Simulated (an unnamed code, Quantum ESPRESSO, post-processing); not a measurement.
# honeycomb BAs, layer by layer, part 7 of 7

Wanted: polarisability and band edges of honeycomb BAs, layer by layer.

Quantum ESPRESSO 7.5; plane-wave DFT, PBE, GBRV ultrasoft pseudopotentials; geometry by the unnamed code with PAW datasets.

So far. Step 14 (Bands along a path, 2 layers: no field): Along this path the valence top lies near K and the conduction bottom near K. Step 20 (Electrostatic potential, 3 layers): The slope in the vacuum is 0.100 eV/Å for an applied 0.10 V/Å, as it should be.

**21. Bands along a path, 3 layers: no field**

n3.f0.bands.in

```
&control
  prefix = 'n3.f0.bands'
  outdir = './out'
  pseudo_dir = './pseudo'
  calculation = 'bands'
  tefield = .true.
  dipfield = .true.
/
&system
  ibrav = 0
  nat = 6
  ntyp = 2
  ecutwfc = 40
  ecutrho = 200
  occupations = 'smearing'
  smearing = 'fd'
  degauss = 0.004
  edir = 3
  emaxpos = 0.97
  eopreg = 0.04
  eamp = 0.0
  nbnd = 16
/
&electrons
  conv_thr = 1e-07
  mixing_beta = 0.4
  electron_maxstep = 120
  mixing_mode = 'local-TF'
/
ATOMIC_SPECIES
  As  74.9216  as_pbe_v1.uspp.F.UPF
  B   10.8100  b_pbe_v1.4.uspp.F.UPF
CELL_PARAMETERS angstrom
  3.37089812299699 0.00000000000000 0.00000000000000
  -1.68544906149850 2.91928340808468 -0.00000000000000
  0.00000000000000 -0.00000000000000 23.60000000000000
ATOMIC_POSITIONS crystal
  As  0.666666666667 0.333333333333 0.330484998438
  B   0.333333333333 0.666666666667 0.330422168787
  As  0.333333333333 0.666666666667 0.500062158643
  B   0.666666666667 0.333333333333 0.500060981702
  As  0.666666666667 0.333333333333 0.669452817996
  B   0.333333333333 0.666666666667 0.669516874435
K_POINTS crystal_b
4
  0.0000000000 0.0000000000 0.0000000000 12
  0.5000000000 0.0000000000 0.0000000000 12
  0.3333333333 0.3333333333 0.0000000000 12
  0.0000000000 0.0000000000 0.0000000000 1
```

Command:

```bash
> cp -r out/n3.f0.save out/n3.f0.bands.save
> cp out/n3.f0.xml out/n3.f0.bands.xml
> OMP_NUM_THREADS=1 mpirun -n 4 pw.x -nk 4 -in n3.f0.bands.in > n3.f0.bands.out
```

The log of the run:

```text
[banner, memory and clock lines left out]
Program PWSCF v.7.5 starts

          URL

     Presently no symmetry can be used with electric field

     Atomic positions and unit cell read from directory:
     ./out/n3.f0.bands.save/

     G-vector sticks info

     bravais-lattice index     =            0
     lattice parameter (alat)  =       6.3701  a.u.
     unit-cell volume          =    1567.2219 (a.u.)^3
     number of atoms/cell      =            6
     number of atomic types    =            2
     number of electrons       =        24.00
     number of Kohn-Sham states=           16
     kinetic-energy cutoff     =      40.0000  Ry
     charge density cutoff     =     200.0000  Ry
     Exchange-correlation=  SLA  PW   PBX  PBC
                           (   1   4   3   4   0   0   0)

     celldm(1)=   6.370074  celldm(2)=   0.000000  celldm(3)=   0.000000
     celldm(4)=   0.000000  celldm(5)=   0.000000  celldm(6)=   0.000000

     crystal axes: (cart. coord. in units of alat)
               a(1) = (   1.000000   0.000000   0.000000 )
               a(2) = (  -0.500000   0.866025  -0.000000 )
               a(3) = (   0.000000  -0.000000   7.001102 )

     reciprocal axes: (cart. coord. in units 2 pi/alat)
               b(1) = (  1.000000  0.577350  0.000000 )
               b(2) = ( -0.000000  1.154701  0.000000 )
               b(3) = ( -0.000000  0.000000  0.142835 )

     PseudoPot. # 1 for As read from file:
     ./pseudo/as_pbe_v1.uspp.F.UPF
     Pseudo is Ultrasoft + core correction, Zval =  5.0
     Generated by new atomic code, or converted to UPF format
     Using radial grid of  875 points,  6 beta functions with:
                l(1) =   0
                l(2) =   0
                l(3) =   1
                l(4) =   1
                l(5) =   2
                l(6) =   2
     Q(r) pseudized with  8 coefficients,  rinner =    1.300   1.300   1.300
                                                       1.300   1.300

     PseudoPot. # 2 for B  read from file:
     ./pseudo/b_pbe_v1.4.uspp.F.UPF
     Pseudo is Ultrasoft + core correction, Zval =  3.0
     Generated by new atomic code, or converted to UPF format
     Using radial grid of  781 points,  4 beta functions with:
                l(1) =   0
                l(2) =   0
                l(3) =   1
                l(4) =   1
     Q(r) pseudized with  8 coefficients,  rinner =    1.100   1.100   1.100

     atomic species   valence    mass     pseudopotential
     As                5.00    74.92160     As( 1.00)
     B                 3.00    10.81000     B ( 1.00)

     No symmetry found

   Cartesian axes

     site n.     atom                  positions (alat units)
         1        As     tau(   1) = (   0.5000000   0.2886751   2.3137590  )
         2        B      tau(   2) = (  -0.0000000   0.5773503   2.3133192  )
         3        As     tau(   3) = (  -0.0000000   0.5773503   3.5009859  )
         4        B      tau(   4) = (   0.5000000   0.2886751   3.5009777  )
         5        As     tau(   5) = (   0.5000000   0.2886751   4.6869071  )
         6        B      tau(   6) = (  -0.0000000   0.5773503   4.6873556  )

     number of k points=    37  Fermi-Dirac smearing, width (Ry)=  0.0040
                       cart. coord. in units 2pi/alat
        k(    1) = (   0.0000000   0.0000000   0.0000000), wk =   0.0540541
        k(    2) = (   0.0416667   0.0240563   0.0000000), wk =   0.0540541
        k(    3) = (   0.0833333   0.0481125   0.0000000), wk =   0.0540541
        k(    4) = (   0.1250000   0.0721688   0.0000000), wk =   0.0540541
        k(    5) = (   0.1666667   0.0962250   0.0000000), wk =   0.0540541
        k(    6) = (   0.2083333   0.1202813   0.0000000), wk =   0.0540541
        k(    7) = (   0.2500000   0.1443376   0.0000000), wk =   0.0540541
        k(    8) = (   0.2916667   0.1683938   0.0000000), wk =   0.0540541
        k(    9) = (   0.3333333   0.1924501   0.0000000), wk =   0.0540541
        k(   10) = (   0.3750000   0.2165064   0.0000000), wk =   0.0540541
        k(   11) = (   0.4166667   0.2405626   0.0000000), wk =   0.0540541
        k(   12) = (   0.4583333   0.2646189   0.0000000), wk =   0.0540541
        k(   13) = (   0.5000000   0.2886751   0.0000000), wk =   0.0540541
        k(   14) = (   0.4861111   0.3127314   0.0000000), wk =   0.0540541
        k(   15) = (   0.4722222   0.3367877   0.0000000), wk =   0.0540541
        k(   16) = (   0.4583333   0.3608439   0.0000000), wk =   0.0540541
        k(   17) = (   0.4444444   0.3849002   0.0000000), wk =   0.0540541
        k(   18) = (   0.4305556   0.4089564   0.0000000), wk =   0.0540541
        k(   19) = (   0.4166667   0.4330127   0.0000000), wk =   0.0540541
        k(   20) = (   0.4027778   0.4570690   0.0000000), wk =   0.0540541
        k(   21) = (   0.3888889   0.4811252   0.0000000), wk =   0.0540541
        k(   22) = (   0.3750000   0.5051815   0.0000000), wk =   0.0540541
        k(   23) = (   0.3611111   0.5292377   0.0000000), wk =   0.0540541
        k(   24) = (   0.3472222   0.5532940   0.0000000), wk =   0.0540541
        k(   25) = (   0.3333333   0.5773503   0.0000000), wk =   0.0540541
        k(   26) = (   0.3055556   0.5292377   0.0000000), wk =   0.0540541
        k(   27) = (   0.2777778   0.4811252   0.0000000), wk =   0.0540541
        k(   28) = (   0.2500000   0.4330127   0.0000000), wk =   0.0540541
        k(   29) = (   0.2222222   0.3849002   0.0000000), wk =   0.0540541
        k(   30) = (   0.1944444   0.3367877   0.0000000), wk =   0.0540541
        k(   31) = (   0.1666667   0.2886751   0.0000000), wk =   0.0540541
        k(   32) = (   0.1388889   0.2405626   0.0000000), wk =   0.0540541
        k(   33) = (   0.1111111   0.1924501   0.0000000), wk =   0.0540541
        k(   34) = (   0.0833333   0.1443376   0.0000000), wk =   0.0540541
        k(   35) = (   0.0555556   0.0962250   0.0000000), wk =   0.0540541
        k(   36) = (   0.0277778   0.0481125   0.0000000), wk =   0.0540541
        k(   37) = (   0.0000000   0.0000000   0.0000000), wk =   0.0540541

     Dense  grid:    74979 G-vectors     FFT dimensions: (  30,  30, 216)

     Smooth grid:    53417 G-vectors     FFT dimensions: (  25,  25, 180)

     The potential is recalculated from file :
     ./out/n3.f0.bands.save/charge-density

     negative rho (up, down):  2.029E-04 0.000E+00

     Adding external electric field

     Computed dipole along edir(3) :
        Dipole               -0.0000 Ry au,         -0.0000 Debye
        Dipole field         -0.0000 Ry au,

        Potential amp.        0.0000 Ry
        Total length         42.8136 bohr

     Starting wfcs are   24 randomized atomic wfcs

     Band Structure Calculation
     Davidson diagonalization with overlap

     ethr =  4.17E-10,  avg # of iterations = 67.1

     End of band structure calculation

          k = 0.0000 0.0000 0.0000 (  6677 PWs)   bands (ev):

   -14.2389 -14.1523 -14.0804  -4.8700  -4.2576  -3.5629  -1.8471  -1.8471
    -1.8098  -1.8098  -1.7890  -1.7890   3.3583   3.5215   3.6284   3.8052

          k = 0.0417 0.0241 0.0000 (  6699 PWs)   bands (ev):

   -14.2144 -14.1279 -14.0562  -4.8422  -4.2302  -3.5360  -2.0208  -1.9811
    -1.9582  -1.9034  -1.8658  -1.8446   3.3884   3.5965   3.6887   3.8507

          k = 0.0833 0.0481 0.0000 (  6733 PWs)   bands (ev):

   -14.1413 -14.0551 -13.9837  -4.7589  -4.1482  -3.4556  -2.4858  -2.4408
    -2.4132  -2.0601  -2.0214  -1.9994   3.4740   3.6683   3.7449   3.8617

          k = 0.1250 0.0722 0.0000 (  6729 PWs)   bands (ev):

   -14.0200 -13.9345 -13.8637  -4.6208  -4.0125  -3.3239  -3.1333  -3.0812
    -3.0502  -2.2875  -2.2475  -2.2242   3.5589   3.6007   3.6486   3.7687

          k = 0.1667 0.0962 0.0000 (  6749 PWs)   bands (ev):

   -13.8517 -13.7671 -13.6972  -4.4292  -3.8900  -3.8242  -3.8210  -3.7670
    -3.1348  -2.5526  -2.5113  -2.4868   3.3511   3.4492   3.5236   3.8500

          k = 0.2083 0.1203 0.0000 (  6755 PWs)   bands (ev):

   -13.6383 -13.5549 -13.4862  -4.6562  -4.5999  -4.5565  -4.1801  -3.5782
    -2.8996  -2.8277  -2.7853  -2.7597   3.1105   3.2175   3.3079   4.0993

          k = 0.2500 0.1443 0.0000 (  6759 PWs)   bands (ev):

   -13.3828 -13.3011 -13.2340  -5.4364  -5.3757  -5.3311  -3.8864  -3.2886
    -3.0924  -3.0492  -3.0226  -2.6168   2.8736   2.9873   3.0866   4.0229

          k = 0.2917 0.1684 0.0000 (  6719 PWs)   bands (ev):

   -13.0902 -13.0108 -12.9459  -6.1930  -6.1301  -6.0838  -3.5448  -3.3327
    -3.2887  -3.2615  -2.9537  -2.2915   2.6577   2.7756   2.8823   3.2694

          k = 0.3333 0.1925 0.0000 (  6685 PWs)   bands (ev):

   -12.7691 -12.6929 -12.6312  -6.9039  -6.8401  -6.7931  -3.5390  -3.4945
    -3.4667  -3.1633  -2.5810  -1.9317   2.4722   2.5106   2.6134   2.7050

          k = 0.3750 0.2165 0.0000 (  6689 PWs)   bands (ev):

   -12.4351 -12.3637 -12.3066  -7.5443  -7.4812  -7.4350  -3.7048  -3.6599
    -3.6317  -2.7549  -2.1843  -1.5530   1.8275   2.3065   2.3805   2.4548

          k = 0.4167 0.2406 0.0000 (  6675 PWs)   bands (ev):

   -12.1174 -12.0530 -12.0030  -8.0779  -8.0179  -7.9748  -3.8259  -3.7807
    -3.7522  -2.3471  -1.7925  -1.1868   1.2157   1.7654   2.2213   2.3380

          k = 0.4583 0.2646 0.0000 (  6672 PWs)   bands (ev):

   -11.8698 -11.8145 -11.7740  -8.4476  -8.3933  -8.3557  -3.8995  -3.8541
    -3.8256  -2.0046  -1.4694  -0.8984   0.7607   1.3192   1.9670   2.1551

          k = 0.5000 0.2887 0.0000 (  6678 PWs)   bands (ev):

   -11.7712 -11.7215 -11.6867  -8.5827  -8.5321  -8.4981  -3.9242  -3.8788
    -3.8501  -1.8580  -1.3341  -0.7859   0.5845   1.1422   1.8017   2.1330

          k = 0.4861 0.3127 0.0000 (  6688 PWs)   bands (ev):

   -11.7650 -11.7154 -11.6807  -8.5772  -8.5267  -8.4928  -3.9761  -3.9299
    -3.9004  -1.8484  -1.3247  -0.7772   0.5839   1.1400   1.7976   2.2035

          k = 0.4722 0.3368 0.0000 (  6712 PWs)   bands (ev):

   -11.7463 -11.6972 -11.6630  -8.5607  -8.5107  -8.4772  -4.1241  -4.0756
    -4.0440  -1.8196  -1.2966  -0.7510   0.5817   1.1330   1.7849   2.4070

          k = 0.4583 0.3608 0.0000 (  6688 PWs)   bands (ev):

   -11.7157 -11.6674 -11.6339  -8.5338  -8.4845  -8.4518  -4.3485  -4.2969
    -4.2623  -1.7717  -1.2499  -0.7078   0.5768   1.1197   1.7623   2.7238

          k = 0.4444 0.3849 0.0000 (  6672 PWs)   bands (ev):

   -11.6738 -11.6266 -11.5943  -8.4976  -8.4494  -8.4177  -4.6249  -4.5700
    -4.5323  -1.7048  -1.1848  -0.6484   0.5672   1.0979   1.7278   3.1295

          k = 0.4306 0.4090 0.0000 (  6674 PWs)   bands (ev):

   -11.6217 -11.5761 -11.5454  -8.4536  -8.4069  -8.3768  -4.9303  -4.8722
    -4.8313  -1.6190  -1.1017  -0.5742   0.5508   1.0647   1.6788   3.6002

          k = 0.4167 0.4330 0.0000 (  6662 PWs)   bands (ev):

   -11.5610 -11.5176 -11.4891  -8.4041  -8.3595  -8.3315  -5.2443  -5.1833
    -5.1395  -1.5146  -1.0010  -0.4880   0.5256   1.0163   1.6124   4.1140

          k = 0.4028 0.4571 0.0000 (  6646 PWs)   bands (ev):

   -11.4941 -11.4535 -11.4278  -8.3526  -8.3109  -8.2855  -5.5490  -5.4853
    -5.4389  -1.3918  -0.8838  -0.3955   0.4923   0.9494   1.5259   4.6496

          k = 0.3889 0.4811 0.0000 (  6652 PWs)   bands (ev):

   -11.4240 -11.3871 -11.3651  -8.3038  -8.2657  -8.2439  -5.8278  -5.7617
    -5.7129  -1.2512  -0.7516  -0.3091   0.4577   0.8612   1.4167   5.1812

          k = 0.3750 0.5052 0.0000 (  6658 PWs)   bands (ev):

   -11.3551 -11.3230 -11.3058  -8.2632  -8.2297  -8.2125  -6.0641  -5.9958
    -5.9449  -1.0935  -0.6078  -0.2552   0.4438   0.7518   1.2838   5.4326

          k = 0.3611 0.5292 0.0000 (  6666 PWs)   bands (ev):

   -11.2934 -11.2672 -11.2560  -8.2361  -8.2081  -8.1962  -6.2424  -6.1724
    -6.1197  -0.9200  -0.4602  -0.2711   0.4853   0.6270   1.1279   5.2979

          k = 0.3472 0.5533 0.0000 (  6662 PWs)   bands (ev):

   -11.2466 -11.2273 -11.2232  -8.2241  -8.2015  -8.1950  -6.3511  -6.2798
    -6.2259  -0.7335  -0.3719  -0.3292   0.5079   0.5968   0.9527   5.2086

          k = 0.3333 0.5774 0.0000 (  6660 PWs)   bands (ev):

   -11.2265 -11.2128 -11.2121  -8.2223  -8.2024  -8.1987  -6.3864  -6.3147
    -6.2605  -0.5460  -0.5334  -0.2680   0.4497   0.7444   0.7849   5.1792

          k = 0.3056 0.5292 0.0000 (  6658 PWs)   bands (ev):

   -11.3167 -11.2865 -11.2712  -8.1922  -8.1624  -8.1489  -6.2660  -6.1956
    -6.1426  -0.9944  -0.5169  -0.2366   0.4758   0.6956   1.2004   5.2870

          k = 0.2778 0.4811 0.0000 (  6660 PWs)   bands (ev):

   -11.5654 -11.5162 -11.4816  -8.0164  -7.9725  -7.9454  -5.9666  -5.8990
    -5.8488  -1.5272  -0.9983  -0.4510   0.7333   1.1937   1.7269   5.5704

          k = 0.2500 0.4330 0.0000 (  6664 PWs)   bands (ev):

   -11.9231 -11.8607 -11.8125  -7.6590  -7.6061  -7.5701  -5.5574  -5.4930
    -5.4459  -2.0799  -1.5262  -0.9221   1.3040   1.7917   2.3239   5.4884

          k = 0.2222 0.3849 0.0000 (  6690 PWs)   bands (ev):

   -12.3273 -12.2565 -12.2000  -7.1509  -7.0935  -7.0530  -5.0778  -5.0167
    -4.9729  -2.6173  -2.0469  -1.4155   1.9735   2.4576   2.9789   5.0794

          k = 0.1944 0.3368 0.0000 (  6703 PWs)   bands (ev):

   -12.7320 -12.6558 -12.5941  -6.5283  -6.4694  -6.4272  -4.5532  -4.4958
    -4.4554  -3.1174  -2.5347  -1.8848   2.7059   3.1748   3.6781   4.7062

          k = 0.1667 0.2887 0.0000 (  6711 PWs)   bands (ev):

   -13.1093 -13.0296 -12.9644  -5.8189  -5.7603  -5.7179  -4.0061  -3.9524
    -3.9158  -3.5667  -2.9746  -2.3110   3.4809   3.9135   4.3419   4.3908

          k = 0.1389 0.2406 0.0000 (  6739 PWs)   bands (ev):

   -13.4433 -13.3612 -13.2936  -5.0453  -4.9884  -4.9469  -3.9561  -3.4607
    -3.4111  -3.3784  -3.3569  -2.6833   4.1126   4.1247   4.1404   4.3194

          k = 0.1111 0.1925 0.0000 (  6725 PWs)   bands (ev):

   -13.7247 -13.6407 -13.5715  -4.2909  -4.2327  -4.1674  -4.1395  -3.6739
    -2.9947  -2.9463  -2.9006  -2.8718   3.9157   3.9536   3.9822   4.0701

          k = 0.0833 0.1443 0.0000 (  6751 PWs)   bands (ev):

   -13.9476 -13.8625 -13.7920  -4.5383  -3.9322  -3.4118  -3.3666  -3.3264
    -3.2363  -2.4965  -2.4544  -2.4289   3.6949   3.8367   3.8789   3.9409

          k = 0.0556 0.0962 0.0000 (  6723 PWs)   bands (ev):

   -14.1089 -14.0229 -13.9516  -4.7220  -4.1118  -3.4200  -2.6550  -2.6085
    -2.5798  -2.1458  -2.1063  -2.0835   3.5127   3.7471   3.8068   3.9049

          k = 0.0278 0.0481 0.0000 (  6711 PWs)   bands (ev):

   -14.2063 -14.1198 -14.0481  -4.8329  -4.2210  -3.5270  -2.0749  -2.0346
    -2.0111  -1.9232  -1.8854  -1.8642   3.3982   3.6178   3.7054   3.8621

          k = 0.0000 0.0000 0.0000 (  6677 PWs)   bands (ev):

   -14.2389 -14.1523 -14.0804  -4.8700  -4.2576  -3.5629  -1.8471  -1.8471
    -1.8098  -1.8098  -1.7890  -1.7890   3.3583   3.5215   3.6284   3.8052

     XML data file, pseudopotentials, collected wavefunctions

```

Read from the output:

```
dipole along the normal              : 0 e·Å
valence top, on the run's zero       : -0.2366 eV
conduction bottom, on the run's zero : 0.4438 eV
gap by band count                    : 0.6805 eV
```

Band numbers count within the set of bands kept for display. The electronic bands at the labelled points (eV, zero at the highest filled level of the SCF mesh; v1 is the highest filled band, c1 the lowest empty one):

| point | v4 | v3 | v2 | v1 | c1 | c2 | c3 | c4 |
| --- | --- | --- | --- | --- | --- | --- | --- | --- |
| Γ | -1.54 | -1.54 | -1.52 | -1.52 | 3.63 | 3.79 | 3.90 | 4.07 |
| halfway | -2.82 | -2.78 | -2.75 | -2.35 | 3.14 | 3.26 | 3.35 | 4.29 |
| M | -3.58 | -1.59 | -1.07 | -0.52 | 0.85 | 1.41 | 2.07 | 2.40 |
| halfway | -4.87 | -1.25 | -0.73 | -0.22 | 0.79 | 1.28 | 1.88 | 4.38 |
| K | -5.99 | -0.28 | -0.27 | 0.00 | 0.72 | 1.01 | 1.05 | 5.45 |
| halfway | -3.65 | -3.30 | -2.71 | -2.04 | 3.75 | 4.18 | 4.61 | 4.66 |
| Γ | -1.54 | -1.54 | -1.52 | -1.52 | 3.63 | 3.79 | 3.90 | 4.07 |

Along this path the valence top lies near K and the conduction bottom near K.

**22. Polarisability from the dipole between 0 and 0.1 V/A, 3 layers**

Numbers from this step:

```
polarisability a cell      : 7.259 Å³
sheet polarisability 4πα/A : 9.269 Å
```

Change of the potential energy, second field less first against z:

z (Å), change of the potential energy, second field less first (eV) and a bar from the least value:
```
      0.0     -0.358 #######
      0.5     -0.666 
      1.0     -0.616 #
      1.5     -0.566 ##
      2.0     -0.516 ####
      2.5     -0.466 #####
      3.0     -0.416 ######
      3.5     -0.366 #######
      4.0     -0.316 ########
      4.5     -0.267 #########
      5.0     -0.218 ###########
      5.5     -0.171 ############
      6.0     -0.129 #############
      6.5     -0.098 #############
      7.0     -0.083 ##############
      7.5     -0.080 ##############
      8.0     -0.077 ##############
      8.5     -0.073 ##############
      9.0     -0.066 ##############
      9.5     -0.050 ###############
     10.0     -0.030 ###############
     10.5     -0.012 ###############
     11.0     -0.004 ################
     11.5     -0.001 ################
     12.0      0.001 ################
     12.5      0.003 ################
     13.0      0.010 ################
     13.5      0.026 ################
     14.0      0.046 #################
     14.5      0.063 #################
     15.0      0.072 #################
     15.5      0.075 #################
     16.0      0.078 ##################
     16.5      0.081 ##################
     17.0      0.093 ##################
     17.5      0.121 ###################
     18.0      0.162 ####################
     18.5      0.209 #####################
     19.0      0.257 ######################
     19.5      0.307 #######################
     20.0      0.357 ########################
     20.5      0.407 #########################
     21.0      0.457 ##########################
     21.5      0.507 ############################
     22.0      0.557 #############################
     22.5      0.607 ##############################
     23.0      0.493 ###########################
```

**23. The series side by side**

All levels:

| level | sheet polarisability (Å) | gap without a field (eV) | vacuum over the valence top of the mesh (eV) |
| --- | --- | --- | --- |
| 1 layer | 2.788 | 0.7526 | 4.9 |
| 2 layers | 5.931 | 0.7225 | 5.071 |
| 3 layers | 9.269 | 0.6805 | 4.933 |

**24. Worked from the printed numbers**

From 2 to 3 layers, over the growth of the distance between the outermost mean planes: (9.269 − 5.931) Å / 3.969 Å = 0.841 = 1 − 1/ε, so ε = 6.3.

**25. Results**

```
4πα/A of 1 layer                         : 2.79 Å
gap along the path, 1 layer              : 0.75 eV
Kohn-Sham ionisation potential, 1 layer  : 4.90 eV
4πα/A of 2 layers                        : 5.93 Å
gap along the path, 2 layers             : 0.72 eV
Kohn-Sham ionisation potential, 2 layers : 4.92 eV
4πα/A of 3 layers                        : 9.27 Å
gap along the path, 3 layers             : 0.68 eV
Kohn-Sham ionisation potential, 3 layers : 4.90 eV
```

What this shows: The sheet polarisability 4πα/A grows as 2.79, 5.93 and 9.27 Å for 1, 2 and 3 layers (PBE, GBRV ultrasoft). The last layer adds 3.97 Å between the outermost mean planes and 3.34 Å of 4πα/A; 1 − 1/ε = 0.841 gives ε = 6.3 along the normal for the stacked crystal at this spacing. The gap runs 0.75, 0.72 and 0.68 eV. The single layer was relaxed under plain PBE (a = 3.384 Å), the stacks with a dispersion correction (a = 3.372 Å for two layers), so the first step mixes stacking with a strain of -0.4 %. The nearest atoms of neighbouring layers lie 4.00 Å apart. With 1 − 1/ε so near one, ε is touchy: 0.1 Å more spacing would give ε = 5.6. On the path the edges lie as follows: K to K for 1, near K to near K for 2 and near K to near K for 3 (valence top to conduction bottom, by number of layers). One stacking was chosen. The ions are clamped in the field. Semilocal gaps are too small and shrink less with thickness than quasiparticle gaps, which also feel the screening by neighbours. Spin-orbit coupling is left out; depending on the atoms that carry the levels of interest, it can split and shift them by tens to hundreds of meV.

[Logs are printed without paths, hosts, clocks, repeated set-up lines and the standing remarks that a program may print on its own settings, such as how far it seeks lower states.]

[Hosts, paths, dates, database ids (printed as entryN), source tags and the programs' standing remarks are cut or masked in the printed files.]

[Maps of the electrostatic potential energy from the unnamed code leave out the sawtooth potential of an applied field or a dipole correction, so their vacuum need not be flat; planar profiles and work functions include it.]
